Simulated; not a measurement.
# Simulated STM of Cu(211), part 3 of 4

Wanted: filled- and empty-state images of Cu(211).

Plane-wave DFT, r2SCAN, built-in PAW (the session's first sound run).

So far, work function, upper face (eV): step 2 (relaxing the slab) 4.53.

## (3) Images and spectra (continued)

Level of this step: plane-wave DFT, r2SCAN, built-in PAW; Tersoff-Hamann images.

Band density in the cb plane at fractional x = 0.500, with atoms of Cu within 0.2 Å of it.

Ten steps, logarithmic in the rise over the least value, from '0' (0.00 × 1e0 Å⁻³) to '9' (9.23 × 1e0 Å⁻³), each cell a mean:
```
00002478620000001377410000002576310000000000
00001234310000000133100000000233200000000000
00000111000000000011000000000011000000000000
00000000000001221000000001332100000000000000
00000000000003674100000003674100000000000000
00000000000014885100000004896200000000000000
00000000000003664100000003664100000000000000
00000000000001221000000001221000000000000000
00000000001110000000001100000000000000000000
00000000014431000000013420000000000000000000
00000000137851000000147841000000000000000000
00000000147851000000148851000000000000000000
00000000024531000000024520000000000000000000
00000010001110000000001100000000000000000000
00001122100000000011100000000232100000000000
00001366410000000245310000002576310000000000
00002599720000001478510000003798410000000000
```
Columns run along c (16.0 Å, from fractional 0.23 to 0.85 of the cell), rows up along b (6.3 Å). Atoms in or near the plane, at fractional coordinates: Cu at (0.33, 0.00), Cu at (0.39, 0.33), Cu at (0.44, 0.66), Cu at (0.50, 0.00), Cu at (0.55, 0.33), Cu at (0.61, 0.66), Cu at (0.66, 0.01).

By hand: a state at energy E under a flat barrier decays with κ = 0.512 √(barrier in eV) Å⁻¹. For the window at +0.3 V the mean barrier is 4.55 − (+0.15) = 4.40 eV, so κ = 1.07 Å⁻¹ for states at the zone centre; the fit gives 1.13 Å⁻¹. It is larger, as for states with momentum along the surface, which decay faster.

Over the biases and setpoints the corrugation runs from 0.35 to 0.84 Å.

## (4) Another functional: hamiltonian.xc = "rpbe"

This step: plane-wave DFT, RPBE, built-in PAW; Tersoff-Hamann images, but for the change named below.

The geometry is kept and the functional is RPBE; other changes against the main runs: but for the change named below files and cutoff 500 → 420.

input.yaml reads:

```yaml
crystal:
  lattice:
    - [2.55265548, 0.0, 0.0]
    - [0.0, 6.25270342, 0.0]
    - [0.0, 0.0, 25.8426579714]
  atoms:
    - { symbol: Cu, position: [0.5, 0.0, 0.3289135355] }
    - { symbol: Cu, position: [0.0, 0.66666667, 0.3574279462] }
    - { symbol: Cu, position: [0.5, 0.33333333, 0.385942357] }
    - { symbol: Cu, position: [0.0, 0.0, 0.4144567677] }
    - { symbol: Cu, position: [0.5, 0.6631823462, 0.4415989745] }
    - { symbol: Cu, position: [0.0, 0.3310457879, 0.4701656974] }
    - { symbol: Cu, position: [0.5, -0.0032685115, 0.4975835956] }
    - { symbol: Cu, position: [0.0, 0.6631235676, 0.5261332552] }
    - { symbol: Cu, position: [0.5, 0.33224107, 0.5539223009] }
    - { symbol: Cu, position: [0.0, -0.0063517403, 0.5807109945] }
    - { symbol: Cu, position: [0.5, 0.6646967732, 0.6119013946] }
    - { symbol: Cu, position: [0.0, 0.3357961743, 0.6368575378] }
    - { symbol: Cu, position: [0.5, 0.0107449947, 0.6605481925] }
kpoints:
  mp_grid: { grid: [24, 10, 1] }
hamiltonian:
  xc: rpbe
scf:
  occupations: { method: fermi_dirac, width: 0.05 }
  convergence: { dr2_threshold: 1.0e-09 }
  n_extra_bands: 26
efield:
  axis: 3
  dipole_correction: true
  ramp_position: 0.97
  ramp_width: 0.06
output:
  band_densities: [{ e_range: [-1.0, 0] }, { e_range: [0, 1.0] }]
  write_potential: true
  write_density: true
  volumetric_format: npy
```

Run with:

```
dft run input.yaml --threads 4 --pin off --max-ram 12288MiB --backend cpu --events-out ev --progress --plain --runs-dir out
```

Numbers of over 12 decimals in the logs are rounded to 6 here.

Log:

```text
[...]
Crystal: 13 atoms, lattice volume = 412.475 Å³
Basis set: ecut = 420 eV, 8123 PW (Γ)
Bands: 150, of which v1, the nominal top of the filled ones, is band 124 counted from 1 (123 counted from 0)
Symmetry: 2 space group operations
[...]
k-points: 78 of 240 (time reversal used)
[...]
SCF iter   1: F=—  HF=-86191.902052 eV  |F-HF|=—  |Δ(HF+E_count)|=         —  Δρ=6.19e-3  dr2=1.30e-1  ethr=1.77e-3  p=-0.004 e·Å  D=-1.75e-3 V/Å  ΔV_dip=0.05 eV  dr2_dipole=8.79e-3  V_vac-E_F(+/−)=4.33/4.29 eV  ⟨swp⟩=7.1  Hψ=48170  notcnv=0  defer=744
[...]
SCF iter  13: F=-86191.901029 eV  HF=-86191.901029 eV  |F-HF|=1.25e-9  |Δ(HF+E_count)|=   1.82e-9  Δρ=2.85e-7  dr2=3.63e-10  ethr=1.00e-12  p=-0.004 e·Å  D=-1.62e-3 V/Å  ΔV_dip=0.04 eV  dr2_dipole=2.12e-14  V_vac-E_F(+/−)=4.38/4.34 eV  ⟨swp⟩=14.5  Hψ=50966  notcnv=0
SCF 1 converged in 13 iterations: F = -86191.901029 eV  dr2 = 3.63e-10
[...]
SCF converged after 13 iterations
Free energy (F): -86191.901029 eV
[...]
Internal energy: -86191.867534 eV  (E = F + TS)
E sigma→0 (E₀):  -86191.884282 eV
Entropy (-TS):   -0.033495 eV (-2.577 meV/atom)
Fermi energy:    3.596392 eV
Dipole field:    D = -0.001623 V/Å  (p = -0.003700 e·Å, saw-weighted, corrected)
Work function:   Φ+ = 4.3779 eV   Φ− = 4.3360 eV
[...]
--- Band table (eV; the first three rows and the last of 78) ---
  k-point 0: bands = [... 120 lower, 2.1353, 2.2289, 2.2392, 2.4819, 2.5075, 2.9811, 3.4485, 3.7277, ... 22 higher]
  k-point 1: bands = [... 120 lower, 2.1356, 2.2194, 2.2240, 2.2351, 2.7694, 2.9062, 3.3271, 4.1442, ... 22 higher]
  k-point 2: bands = [... 120 lower, 2.1364, 2.2109, 2.2245, 2.2802, 2.4323, 3.2532, 3.5119, 3.6893, ... 22 higher]
  k-point 77: bands = [... 120 lower, 3.6433, 3.8628, 3.8784, 4.2109, 4.4203, 4.9467, 5.5469, 6.3789, ... 22 higher]
--- Band densities, each state counted as filled ---
  window                                       electrons  max residual (eV)  cut levels
  e_range: [-1, 0]                              4.383333             1.5e-6           0
  e_range: [0, 1]                               4.050000             4.5e-4           0
```

Run time: 5.3 min. Hardware: 4 threads of Arm Neoverse V1, shared host; peak memory 4.8 GiB.

Numbers from this step:

* energy at zero smearing: -86191.8843 eV
* work function, upper face: 4.378 eV
* work function, lower face: 4.336 eV
* dipole along the normal: -0.003700 e·Å
* decay constant at -1 V: 1.135 Å⁻¹
* decay constant at +1 V: 1.066 Å⁻¹
* step between the vacuum levels: 0.04195 eV

Tip height over the top atom over a1 and a2. Constant current at the density 1.522e-04 e/Å^3, sample bias -1 V.

Ten even steps from '_' (2.60 Å) to '@' (3.23 Å):
```
@@@@@@@@@@@@@@@@@@@@@@@@@@@@@@@@@@@@
%%%%%%%%%%%%@@@@@@@@@@@@@@%%%%%%%%%%
######%%%%%%%%%%%%%%%%%%%%%%%%%%####
**************##########************
++++++++++++++++++++++++++++++++++++
------------==============----------
::::::::::::::::::::::::::::::::::::
________......................______
____________________________________
____________________________________
____________________________________
....................................
::::::::::::::::::::::::::::::::::::
------------------------------------
====================================
++++++++++++++++++++++++++++++++++++
**********##################********
############%%%%%%%%%%%%%%##########
%%%%%%%%%%%%%%%%%%%%%%%%%%%%%%%%%%%%
@@@@@@@@@@@@@@@@@@@@@@@@@@@@@@@@@@@@
@@@@@@@@@@@@@@@@@@@@@@@@@@@@@@@@@@@@
@@@@@@@@@@@@@@@@@@@@@@@@@@@@@@@@@@@@
@@@@@@@@@@@@@@@@@@@@@@@@@@@@@@@@@@@@
```
Columns: a1 from 0 to 0.944; rows upwards: a2 from 0 to 0.978.

Tip height over the top atom over a1 and a2. Constant current at the density 2.985e-04 e/Å^3, sample bias +1 V.

Ten even steps from '0' (2.46 Å) to '9' (3.28 Å):
```
999999999999999999
888888899999888888
778888888888888887
666666666666666666
555555555555555555
333333333333333333
222222222222222222
000000000000000000
000000000000000000
000000000000000000
000000000000000000
111111111111111111
222222222222222222
333333333333333333
555555555555555555
666666666666666666
777777777777777777
888888888888888888
889999999999999998
999999999999999999
999999999999999999
999999999999999999
999999999999999999
```
Columns: a1 from 0 to 0.944; rows upwards: a2 from 0 to 0.978.

The work function comes to 4.38 eV, -0.18 eV from the first level.

## (5) Another functional: hamiltonian.xc = "pbe"

This step: plane-wave DFT, PBE, built-in PAW; Tersoff-Hamann images, but for the change named below.

The geometry is kept and the functional is PBE; other changes against the main runs: but for the change named below files and cutoff 500 → 420.

Changes to input.yaml since step 4:

```diff
@@ -22,3 +22,3 @@
 hamiltonian:
-  xc: rpbe
+  xc: pbe
 scf:
```

Log:

```text
[...]
Crystal: 13 atoms, lattice volume = 412.475 Å³
Basis set: ecut = 420 eV, 8123 PW (Γ)
Bands: 150, of which v1, the nominal top of the filled ones, is band 124 counted from 1 (123 counted from 0)
Symmetry: 2 space group operations
[...]
k-points: 78 of 240 (time reversal used)
[...]
SCF iter   1: F=—  HF=-86124.123058 eV  |F-HF|=—  |Δ(HF+E_count)|=         —  Δρ=1.44e-3  dr2=8.64e-2  ethr=1.77e-3  p=-0.004 e·Å  D=-1.75e-3 V/Å  ΔV_dip=0.05 eV  dr2_dipole=1.02e-2  V_vac-E_F(+/−)=4.45/4.40 eV  ⟨swp⟩=7.1  Hψ=48331  notcnv=0  defer=735
[...]
SCF iter  13: F=-86124.135148 eV  HF=-86124.135148 eV  |F-HF|=1.59e-9  |Δ(HF+E_count)|=   6.98e-9  Δρ=3.38e-7  dr2=3.21e-10  ethr=1.00e-12  p=-0.004 e·Å  D=-1.62e-3 V/Å  ΔV_dip=0.04 eV  dr2_dipole=1.18e-11  V_vac-E_F(+/−)=4.55/4.51 eV  ⟨swp⟩=14.5  Hψ=50483  notcnv=0
SCF 1 converged in 13 iterations: F = -86124.135148 eV  dr2 = 3.21e-10
[...]
SCF converged after 13 iterations
Free energy (F): -86124.135148 eV
[...]
Internal energy: -86124.101663 eV  (E = F + TS)
E sigma→0 (E₀):  -86124.118406 eV
Entropy (-TS):   -0.033485 eV (-2.576 meV/atom)
Fermi energy:    3.430478 eV
Dipole field:    D = -0.001614 V/Å  (p = -0.003680 e·Å, saw-weighted, corrected)
Work function:   Φ+ = 4.5495 eV   Φ− = 4.5078 eV
[...]
--- Band table (eV; the first three rows and the last of 78) ---
  k-point 0: bands = [... 120 lower, 1.9754, 2.0687, 2.0790, 2.3175, 2.3425, 2.8147, 3.2811, 3.5602, ... 22 higher]
  k-point 1: bands = [... 120 lower, 1.9757, 2.0554, 2.0638, 2.0749, 2.6031, 2.7414, 3.1603, 3.9747, ... 22 higher]
  k-point 2: bands = [... 120 lower, 1.9765, 2.0507, 2.0645, 2.1177, 2.2676, 3.0872, 3.3470, 3.5205, ... 22 higher]
  k-point 77: bands = [... 120 lower, 3.4799, 3.6977, 3.7123, 4.0464, 4.2532, 4.7796, 5.3757, 6.2073, ... 22 higher]
--- Band densities, each state counted as filled ---
  window                                       electrons  max residual (eV)  cut levels
  e_range: [-1, 0]                              4.383333             9.9e-7           0
  e_range: [0, 1]                               4.041667             4.7e-4           0
```

Elapsed: 5.1 min, on 4 threads; peak memory 4.8 GiB.

This step gave:

- energy at zero smearing: -86124.1184 eV
- work function, upper face: 4.550 eV
- work function, lower face: 4.508 eV
- dipole along the normal: -0.003680 e·Å
- decay constant at -1 V: 1.164 Å⁻¹
- decay constant at +1 V: 1.096 Å⁻¹
- step between the vacuum levels: 0.04172 eV

Tip height over the top atom over a1 and a2. Constant current at the density 1.362e-04 e/Å^3, sample bias -1 V.

Values in Å, 12 rows by 16 columns, each cell a mean:
```
3.17 3.17 3.17 3.18 3.18 3.18 3.18 3.19 3.19 3.18 3.18 3.18 3.18 3.18 3.17 3.17
3.07 3.07 3.07 3.07 3.08 3.08 3.08 3.08 3.08 3.08 3.08 3.08 3.08 3.07 3.07 3.07
2.91 2.91 2.91 2.91 2.91 2.92 2.92 2.92 2.92 2.92 2.92 2.92 2.91 2.91 2.91 2.91
2.73 2.73 2.73 2.73 2.73 2.74 2.74 2.74 2.74 2.74 2.74 2.74 2.73 2.73 2.73 2.73
2.62 2.62 2.62 2.62 2.62 2.62 2.62 2.62 2.62 2.62 2.62 2.62 2.62 2.62 2.62 2.62
2.64 2.64 2.64 2.64 2.64 2.64 2.64 2.64 2.64 2.64 2.64 2.64 2.64 2.64 2.64 2.64
2.75 2.75 2.75 2.75 2.75 2.74 2.74 2.74 2.74 2.74 2.74 2.74 2.75 2.75 2.75 2.75
2.89 2.89 2.89 2.89 2.88 2.88 2.88 2.88 2.88 2.88 2.88 2.88 2.88 2.89 2.89 2.89
3.02 3.02 3.02 3.02 3.02 3.02 3.02 3.02 3.02 3.02 3.02 3.02 3.02 3.02 3.02 3.02
3.13 3.13 3.13 3.13 3.13 3.13 3.14 3.14 3.14 3.14 3.14 3.13 3.13 3.13 3.13 3.13
3.19 3.20 3.20 3.20 3.20 3.20 3.21 3.21 3.21 3.21 3.21 3.20 3.20 3.20 3.20 3.19
3.20 3.21 3.21 3.21 3.21 3.22 3.22 3.22 3.22 3.22 3.22 3.21 3.21 3.21 3.21 3.21
```
Columns: a1 from 0 to 0.944; rows upwards: a2 from 0 to 0.978.

Tip height over the top atom over a1 and a2. Constant current at the density 2.636e-04 e/Å^3, sample bias +1 V.

Ten even steps from '_' (2.48 Å) to '@' (3.27 Å):
```
@@@@@@@@@@@@@@@@@@@@@@@@@@@@@@@@@@@@
%%%%%%%%%%%%%%%%@@@@@@%%%%%%%%%%%%%%
######%%%%%%%%%%%%%%%%%%%%%%%%%%####
************************************
++++++++++++++++++++++++++++++++++++
------------------------------------
::::::::::::::::::::::::::::::::::::
____________________________________
____________________________________
____________________________________
____________________________________
....................................
::::::::::::::::::::::::::::::::::::
------------------------------------
++++++++++++++++++++++++++++++++++++
************************************
####################################
%%%%%%%%%%%%%%%%%%%%%%%%%%%%%%%%%%%%
%%%%%%%%@@@@@@@@@@@@@@@@@@@@@@%%%%%%
@@@@@@@@@@@@@@@@@@@@@@@@@@@@@@@@@@@@
@@@@@@@@@@@@@@@@@@@@@@@@@@@@@@@@@@@@
@@@@@@@@@@@@@@@@@@@@@@@@@@@@@@@@@@@@
@@@@@@@@@@@@@@@@@@@@@@@@@@@@@@@@@@@@
```
Columns: a1 from 0 to 0.944; rows upwards: a2 from 0 to 0.978.

The work function comes to 4.55 eV, -0.00 eV from the first level.

## (6) A changed input

This step: plane-wave DFT, r2SCAN, built-in PAW; Tersoff-Hamann images.

A run with a changed input: it repeats the earlier run that gave the images with kpoints.mp_grid.grid from [24, 10, 1] to [6, 3, 1]; its output block differs too.

Changes to input.yaml since step 5:

```diff
@@ -20,5 +20,5 @@
 kpoints:
-  mp_grid: { grid: [24, 10, 1] }
+  mp_grid: { grid: [6, 3, 1] }
 hamiltonian:
-  xc: pbe
+  xc: r2scan
 scf:
```

Log:

```text
[...]
Crystal: 13 atoms, lattice volume = 412.475 Å³
Basis set: ecut = 500 eV, 10553 PW (Γ), exchange–correlation on 80×192×768 points (64 copies of the dense FFT grid, shifted against one another)
Bands: 150, of which v1, the nominal top of the filled ones, is band 124 counted from 1 (123 counted from 0)
Symmetry: 2 space group operations
[...]
k-points: 8 of 18 (time reversal used)
[...]
SCF iter   1: F=—  HF=-86202.510127 eV  |F-HF|=—  |Δ(HF+E_count)|=         —  Δρ=2.53e-2  dr2=1.59e0  dr2_τ=1.21e-2  ethr=1.77e-3  p=-0.004 e·Å  D=-1.75e-3 V/Å  ΔV_dip=0.05 eV  dr2_dipole=5.21e-3  V_vac-E_F(+/−)=4.74/4.69 eV  ⟨swp⟩=7.4  Hψ=4970  notcnv=0  defer=60
[...]
SCF iter  19: F=-86202.287476 eV  HF=-86202.287476 eV  |F-HF|=8.29e-10  |Δ(HF+E_count)|=  4.95e-10  Δρ=2.80e-7  dr2=3.91e-10  dr2_τ=8.94e-13  ethr=1.00e-12  p=-0.004 e·Å  D=-1.82e-3 V/Å  ΔV_dip=0.05 eV  dr2_dipole=6.66e-13  V_vac-E_F(+/−)=4.48/4.43 eV  ⟨swp⟩=4.8  Hψ=3247  notcnv=0
SCF 1 converged in 19 iterations: F = -86202.287476 eV  dr2 = 3.91e-10
[...]
SCF converged after 19 iterations
[...]
Free energy (F): -86202.287476 eV
[...]
Internal energy: -86202.246369 eV  (E = F + TS)
E sigma→0 (E₀):  -86202.266922 eV
Entropy (-TS):   -0.041107 eV (-3.162 meV/atom)
Fermi energy:    3.418506 eV
Dipole field:    D = -0.001821 V/Å  (p = -0.004151 e·Å, saw-weighted, corrected)
Work function:   Φ+ = 4.4794 eV   Φ− = 4.4324 eV
[...]
--- Band table (eV; the first three rows and the last of 8) ---
  k-point 0: bands = [... 120 lower, 1.7781, 1.8605, 1.8795, 2.1851, 2.2196, 2.7190, 3.2101, 3.4928, ... 22 higher]
  k-point 1: bands = [... 120 lower, 1.7737, 1.7835, 1.8227, 1.8451, 2.5502, 2.7937, 3.1734, 3.8942, ... 22 higher]
  k-point 2: bands = [... 120 lower, 2.1506, 2.1886, 2.3765, 2.7966, 2.8077, 3.4475, 3.9368, 4.2820, ... 22 higher]
  k-point 7: bands = [... 120 lower, 3.4110, 3.9291, 3.9343, 4.1466, 4.3063, 4.7878, 5.3889, 6.2082, ... 22 higher]
--- Band densities, each state counted as filled ---
  window                                       electrons  max residual (eV)  cut levels
  e_range: [-1, 0]                              3.777778             1.7e-6           0
  e_range: [0, 1]                               4.888889             4.0e-4           0
```

The job ended after 83 s (4 threads; peak memory 2.4 GiB).

| quantity | this run | earlier run | difference |
| --- | --- | --- | --- |
| work function, upper face (eV) | 4.479 | 4.553 | -0.074 |
| work function, lower face (eV) | 4.432 | 4.502 | -0.070 |
| dipole along the normal (e·Å) | -0.004151 | -0.004469 | 3.2e-4 |
| decay constant at -1 V (Å⁻¹) | 1.188 | 1.188 | -1.3e-4 |
| corrugation at -1 V, setpoint from 3 Å (Å) | 0.6556 | 0.5680 | 0.088 |
| decay constant at +1 V (Å⁻¹) | 1.104 | 1.118 | -0.014 |
| corrugation at +1 V, setpoint from 3 Å (Å) | 0.7203 | 0.7223 | -0.0020 |

What moves beyond 0.01 in its unit (for the dipole 0.5 % and 5e-5 e·Å, for corrugations under 0.1 Å a tenth of their size): corrugation at -1 V, setpoint from 3 Å (+0.0876 Å), work function, upper face (-0.0736 eV), work function, lower face (-0.07 eV), dipole along the normal (+0.000317 e·Å) and decay constant at +1 V (-0.0142 Å⁻¹).

The change shows in the results, which are not taken further.

(Part 3 of 4 ends here.)

[Logs are printed without paths, hosts, clocks, repeated set-up lines and the standing remarks that a program may print on its own settings, such as how far it seeks lower states.]

[Hosts, paths, dates, database ids (printed as entryN), source tags and the programs' standing remarks are cut or masked in the printed files.]
